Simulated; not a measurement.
# 1T FeSe2 monolayer: lattice stability ahead of a resistivity run, part 2 of 3

The plan: relax 1T FeSe2 monolayer, check its phonons, and, if the lattice is stable, compute its Eliashberg function and ρ(T).

DFT LDA, scalar-relativistic, plane waves, PAW.

So far: The structure; Rough relaxation; Relaxing cell and atoms.

## 4. Tight relaxation

Phonons are second derivatives about the minimum, so the remaining forces must be small: the thresholds are tightened.

input.yaml

```yaml
crystal:
  lattice:
    - [3.2486178107, 0.0, 0.0]
    - [-1.6243089054, 2.8133855512, 0.0]
    - [0.0, 0.0, 30.4799998448]
  atoms:
    - { symbol: Fe, position: [0.0, 0.0, 0.2680446208], spin: 1.57 }
    - { symbol: Se, position: [0.3333333333, 0.6666666667, 0.314436208] }
    - { symbol: Se, position: [0.6666666667, 0.3333333333, 0.2216530336] }
  periodic: [true, true, false]
kpoints:
  mp_grid: { grid: [9, 9, 1] }
hamiltonian:
  xc: lda
scf:
  occupations: { method: gaussian, width: 0.15 }
output:
  forces: true
  stress: true
  eigenvalues: true
  populations: true
magnetization:
  spin_polarized: true
relax:
  adjacent_minimum: "off"
  f_tol: 0.001
  max_steps: 60
  cell: { stress_2d_tol: 0.002 }
```

Command:

```console
$ dft run input.yaml --threads 4 --pin off --max-ram 16384MiB --backend cpu --events-out ev --progress --plain --runs-dir out
```

Numbers of over 12 decimals in the logs are rounded to 6 here.

The program printed:

```text
[the first part of the log is left out]
  Σ components = -15187.231217   (vs F -15187.231217, Δ=0.00e0)
--- Forces (eV/Å), atoms counted from 1 ---
  atom   1  Fe     0.00000000     0.00000000     0.00000000
  atom   2  Se    -0.00000000    -0.00000000    -0.00070979
  atom   3  Se     0.00000000     0.00000000     0.00070979
  max |Σ_I F_I| component: 1.16e-18 eV/Å
--- 2D stress c σ (N/m, compression-positive) ---
       -0.001381       0.000000      -0.000000
        0.000000      -0.001381       0.000000
[...]
cell:  # Å, volume = 277.4424 Å³
    - [3.242005, 2.8808760384303705e-11, 0]
    - [-1.621002, 2.807658, 0]
    - [0, 0, 30.4799998448]
  atoms:
    - { symbol: Fe, position: [0, 0, 0.2680446208] }
    - { symbol: Se, position: [0.333333, 0.666667, 0.314477] }
    - { symbol: Se, position: [0.666667, 0.333333, 0.221612] }
--- Löwdin populations: 3 sites ---
  site symbol       q [e]    m [muB]
     0     Fe     15.5485     1.3736
     1     Se     16.1114     0.0406
     2     Se     16.1114     0.0406
  spilling = 0.004766 (of n_electrons = 48.000000)
[key lines of the parts left out:]
P = ½ c Tr σ = -0.0014 N/m
```

Wall time 19 s (4 threads of Arm Neoverse V1, shared host); peak memory 0.72 GiB.

The steps of the relaxation:

```
step  energy less that of the first step (eV)  largest force component (eV/Å)  volume (Å³)
   1                                   0.0000                          0.0261       278.58
   2                                  -0.0003                          0.0082       277.89
   3                                  -0.0003                          0.0008       277.44
   4                                  -0.0003                          0.0007       277.44
```

The log counts 1 steps on a newly chosen plane-wave basis, not all of them marked here; energy and pressure can jump at such steps.

```
cell as run  before  after  change
      a (Å)   3.249  3.242  -0.2 %
      b (Å)   3.249  3.242  -0.2 %
```

Final coordinates:

```xyz
3
Lattice="3.2420 0.0000 0.0000 -1.6210 2.8077 0.0000 0.0000 0.0000 30.4800" Properties=species:S:1:pos:R:3
Fe    0.0000    0.0000    8.1700
Se    0.0000    1.8718    9.5853
Se    1.6210    0.9359    6.7547
```

This step gave:

```yaml
magnetization: 1.445 μB
absolute_magnetization: 1.502 μB
site_moments: 1.348, 0.008024, 0.008024 μB
```

## 5. Lattice stability: q 2×2×1, k 6×6×1

Before any scattering is computed, the phonons show whether the structure is a minimum.

input.yaml

```yaml
crystal:
  lattice:
    - [3.2420047029, 0.0, 0.0]
    - [-1.6210023515, 2.8076584319, 0.0]
    - [0.0, 0.0, 30.4799998448]
  atoms:
    - { symbol: Fe, position: [0.0, 0.0, 0.2680446208], spin: 1.48 }
    - { symbol: Se, position: [0.3333333333, 0.6666666667, 0.314476765] }
    - { symbol: Se, position: [0.6666666667, 0.3333333333, 0.2216124766] }
  periodic: [true, true, false]
kpoints:
  mp_grid: { grid: [6, 6, 1] }
hamiltonian:
  xc: lda
scf:
  occupations: { method: gaussian, width: 0.15 }
output:
  eigenvalues: true
  populations: true
magnetization:
  spin_polarized: true
phonons:
  method: dfpt
  qmesh: [2, 2, 1]
  temperatures: { t_max: 1000, t_step: 50 }
  qpath:
    path:
      - [0.0, 0.0, 0.0]
      - [0.5, 0.0, 0.0]
      - [0.33333333, 0.33333333, 0.0]
      - [0.0, 0.0, 0.0]
    npoints: 10
```

The program printed:

```text
Warning: crystal.symmetry: narrowed to the stabiliser of the run's FFT grids — unitary ops 12 → 6. A phonons.method: dfpt run fills in the rows of the dynamical matrix that it does not solve by its symmetry operations, which is exact only for operations that map its FFT grids onto themselves: filled in by any other, the frequencies could depend on the order in which like atoms are typed, or, by more than the grids' own error, on where the crystal sits among the grids' points. Excluded: 6 operations. The run can therefore solve more perturbations, solve them on more k-points, or both, and cost more. [rest of the remark cut]
[...]
Crystal: 3 atoms, lattice volume = 277.442 Å³
Basis set: ecut = 420 eV, 5525 PW (Γ), exchange–correlation on 48×48×432 points (8 copies of the dense FFT grid, shifted against one another)
Bands: 30, of which v1, the nominal top of the filled ones, is band 24 counted from 1 (23 counted from 0)
Symmetry: 12 space group operations
[...]
k-points: 7 of 36
[...]
Starting moments: Σ|m| = 1.48 μB on 1 of 3 sites
[...]
SCF 1 converged in 14 iterations: F = -15187.250460 eV  dr2 = 1.83e-11
[...]
a single point of the input's cell can leave the moments in the input for a lower state (scf.lower_state_search): this run first made a single point of its cell. This run's own SCFs start from the density of the state that the single point found, with the moments in the input. The single point stayed on the moments in the input.
k-points: 7 of 36 (irreducible under 6 space group operations, time reversal used)
[...]
SCF iter   1: F=—  HF=-15187.250474 eV  |F-HF|=—  |Δ(HF+E_count)|=         —  Δρ=2.08e-6 (↑1.04e-6 ↓2.08e-6)  dr2=1.32e-8  dr2_m=1.80e-9  M=1.555 μB ∫|m|=1.604 μB  β_m=0.65  ethr=8.71e-7  ⟨swp⟩=5.6  Hψ=4042  notcnv=0
eigensolver tolerance schedule: the retry pair's looser diagonalisation over-reported the residual by 31723.02 of it (diagonalisation noise at an unbounded share of the residual, at the tolerance the schedule requests for it); recorded, not acted on — ethr = c·dr2/N_el stays at c = 1.0e-1
[...]
SCF iter   2: F=—  HF=-15187.250460 eV  |F-HF|=—  |Δ(HF+E_count)|=   1.37e-5  Δρ=2.18e-6 (↑1.86e-6 ↓2.18e-6)  dr2=3.30e-8  dr2_m=4.44e-10  M=1.555 μB ∫|m|=1.604 μB  β_m=0.30  ethr=2.75e-11  ⟨swp⟩=5.8  Hψ=1595  notcnv=0
[...]
SCF iter  10: F=-15187.250460 eV  HF=-15187.250460 eV  |F-HF|=6.91e-11  |Δ(HF+E_count)|=  7.28e-12  Δρ=1.61e-8 (↑5.56e-9 ↓1.61e-8)  dr2=4.48e-13  dr2_m=1.76e-13  M=1.555 μB ∫|m|=1.604 μB  ethr=1.00e-12  ⟨swp⟩=13.0  Hψ=3202  notcnv=0
SCF 2 converged in 10 iterations: F = -15187.250460 eV  dr2 = 4.48e-13
phonons: the bands overlap, so this run is a metal and interpolates without the dipole-dipole term. If the crystal is really an insulator or semiconductor, its LO-TO splitting is missing
NSCF: frozen V_eff on 7 k-points
WARN: eigensolver did not converge (σ=↑ k=0): 1 band(s) unlocked after 2 eigensolves, warm-restarted (20 sweeps on the last) at ethr=2.18e-12 eV (storage-precision floor; scheduled 1.00e-12 eV) (lowest unlocked band 29, counted from 0; max residual 1.90e-4 eV among the unlocked bands, 1.90e-4 eV over every band; other slots of this pass that fall short are told together in one closing line; warning suppressed until the next SCF loop or pass starts)
WARN: eigensolver did not converge in 8 slots of this pass, the one above among them; of largest residual over every band (σ=↓ k=4): 1 band(s) unlocked (lowest unlocked band 29, counted from 0; max residual 2.06e-2 eV among the unlocked bands, 2.06e-2 eV over every band); of lowest unlocked band (σ=↑ k=0): band 29
[...]
DFPT response loops at q = (0, 0, 0) (fractional): preconditioner auto → none (partly filled bands, converged f_vac=0.783); β = 0.30; Anderson in place of MSR1
[...]
SCF converged after 10 iterations
Magnetization: 1.5550 μB (24.7775 up, 23.2225 down)
Absolute magnetization: 1.6024 μB (∫|ρ↑−ρ↓|, with the PAW one-centre terms)
[...]
Per-site moments (μB) at R_I (Å): [(1.419110, 0.967967), (0.018460, 0.967967), (0.018460, 0.967967)]
Free energy (F): -15187.250460 eV
[...]
Internal energy: -15187.231880 eV  (E = F + TS)
E sigma→0 (E₀):  -15187.241170 eV
Entropy (-TS):   -0.018580 eV (-6.193 meV/atom)
Fermi energy:    -5.207979 eV
[...]
--- Band table (eV; the first three rows and the last of 14) ---
  k-point 0 ↑: bands = [... 20 lower, -7.3623, -7.1754, -6.8080, -4.2787, -4.2787, -2.4832, -2.4832, -0.8368 (-0.8372°), ... 2 higher]
  k-point 1 ↑: bands = [... 20 lower, -7.5507, -7.0393, -6.5651, -5.5174, -4.6481, -4.1197, -2.8452, -0.2640 (-0.2645°), ... 2 higher]
  k-point 2 ↑: bands = [... 20 lower, -7.4908, -7.4458, -7.2201, -6.1184, -5.6893, -4.0744, -3.0967, 0.1313 (0.1313°), ... 2 higher]
  k-point 6 ↓: bands = [... 20 lower, -8.0806, -8.0806, -5.4483, -5.0302, -5.0302, -3.6257, -3.6257, 0.9106, ... 2 higher]
  ° read free of the cell's end (the report's vacuum.weakly_bound_levels)
--- Phonons (Γ-DFPT): 6 representative perturbations + reference (Σ response iterations 74) ---
  ASR residual: 2.719e-5 → 0.000e0 eV/Å²; symmetrization residual: 1.808e-6 eV/Å²
  The last average, over the group as it would stand without the narrowing to the FFT grids, took up to 3.658e-8 eV/Å² of the zone centre's force constants
  ASR residual per site (eV/Å²): 2.72e-5 1.26e-5 1.25e-5
  Γ frequencies (cm⁻¹): 0.00 0.00 0.00 158.57 158.57 207.29 235.50 235.50 304.96
--- Phonons (arbitrary-q DFPT): 2 irreducible q on the 2×2×1 mesh ---
  q = [0.0000, 0.0000, 0.0000] (star 1, of the zone-centre solve; hermiticity 2.56e-7, symmetrization 1.70e-10, taken by the last average 2.59e-9): -0.00 -0.00 0.00 158.57 158.57 207.29 235.50 235.50 304.96
  q = [0.0000, -0.5000, 0.0000] (star 3, 9 solved perturbations in 117 linear systems a pass and spin channel, the states on 13 of 36 k-point pairs; hermiticity 7.79e-7, symmetrization 6.37e-12, taken by the last average 3.36e-9): -102.14 87.55 114.45 159.27 181.88 188.91 253.58 258.06 277.78
  sum rule: each row above includes the acoustic sum rule's correction from the zone centre's row sums; it moved no ω² by more than (0.36 cm⁻¹)²
  mesh force constants: q→R imaginary residual 2.83e-17; ASR residual 2.719e-5 → 0.000e0 eV/Å²; symmetrization residual 1.243e-14 eV/Å²
  interpolated dispersion: 31 rows × 9 modes
  density of states and harmonic sums: on the 22×22×1 q-mesh, interpolated from the force constants of a 2×2×1 supercell (no non-analytic term)
  largest difference from the sums on the solved wave vectors: F 1.87e-1 eV, S 2.49e-4 and C_V 6.56e-5 eV/K
  zero-point energy: 0.091588 eV/cell   skipped modes (ω ≤ 0): 41, of them read as no rigid motion or as one in doubt: 38 (7.748e-1 modes/cell left out, lowest -102.14 cm⁻¹)   left out of the sums: 8.68e-2 of the cell's modes: C_V's classical limit lies that fraction below 3 k_B per atom; for a crystal, a wire or a layer, F and S can be off by more, and a phonons.interpolated_qmesh denser along its periods is the remedy for the sampling
--- Löwdin populations: 3 sites ---
  site symbol       q [e]    m [muB]
     0     Fe     15.5393     1.4432
     1     Se     16.1159     0.0608
     2     Se     16.1159     0.0608
  spilling = 0.004767 (of n_electrons = 48.000000)
```

Elapsed: 3 min, on 4 threads; peak memory 2.5 GiB; 11 min of CPU time.

Numbers from this step:

```
magnetization                                                                  : 1.555 μB
absolute magnetization                                                         : 1.602 μB
site moments                                                                   : 1.419, 0.01846, 0.01846 μB
share of imaginary modes in the plain interpolation between solved wavevectors : 0.0831
highest frequency, solved or plainly interpolated                              : 305 cm⁻¹
```

Solved on the 2×2×1 mesh alone; all other wavevectors are interpolated. The phonon branches at the labelled points (cm⁻¹):

```
  point  branch 1  branch 2  branch 3  branch 4  branch 5  branch 6  branch 7  branch 8  branch 9
      Γ         0         0         0       159       159       207       236       236       305
halfway        -9        70        81       154       164       179       246       257       291
      M      -102        88       114       159       182       189       254       258       278
halfway       -82        87       114       164       171       182       259       260       275
      K        37        37       113       169       169       173       263       263       270
halfway       -20        68        96       158       166       170       250       259       287
      Γ         0         0         0       159       159       207       236       236       305
```

The phonon branches as a text plot (rows in cm⁻¹):

```
    297 |***********                                  ***********
    280 |           ********************   ***********
    263 |       *****************************************
    246 | *********************                   **************
    229 |***                                                 ****
    212 |*                                                      *
    195 | ****            ******                           *****
    178 |     *********************************************
    161 |********************************************************
    144 |
    127 |
    110 |               ****************************
     93 |           ****************                **
     76 |       ********            ****     ************
     59 |     ****                      *  **         *****
     42 |   ******                       **           *******
     25 | ****                                             *****
      8 |***                                                 ****
     -9 |         **
    -26 |                               *           **
    -43 |           **                **   **     **
    -60 |                            *       *****
    -77 |             **           **
    -94 |               ***********
         Γ                   M           K                      Γ
```

Lowest modes at the softest wavevector of the mesh. The modes at q = (0.000, 0.500, 0.000) (shares of kinetic energy by element, %) (negative means imaginary):

```
mode  frequency (cm⁻¹)  Fe %  Se %
   1            -102.1    51    49
   2              87.6    26    74
   3             114.4    31    69
   4             159.3     0   100
   5             181.9     0   100
   6             188.9     0   100
```

Displacements in mode 1 (-102.1 cm⁻¹), the largest set to 1, in the home cell:
```
Fe1  0.00  1.00 -0.08
Se2  0.00  0.07  0.59
Se3  0.00 -0.07 -0.59
```

Displacements in mode 5 (181.9 cm⁻¹), the largest set to 1, in the home cell:
```
Fe1  0.00  0.00  0.00
Se2  0.00 -0.24 -1.00
Se3  0.00 -0.24 -1.00
```

Among the solved wavevectors the lowest mode, translations apart, is -102 cm⁻¹, imaginary.

[end of part 2 of 3]

[Logs are printed without paths, hosts, clocks, repeated set-up lines and the standing remarks that a program may print on its own settings, such as how far it seeks lower states.]

[Hosts, paths, dates, database ids (printed as entryN), source tags and the programs' standing remarks are cut or masked in the printed files.]
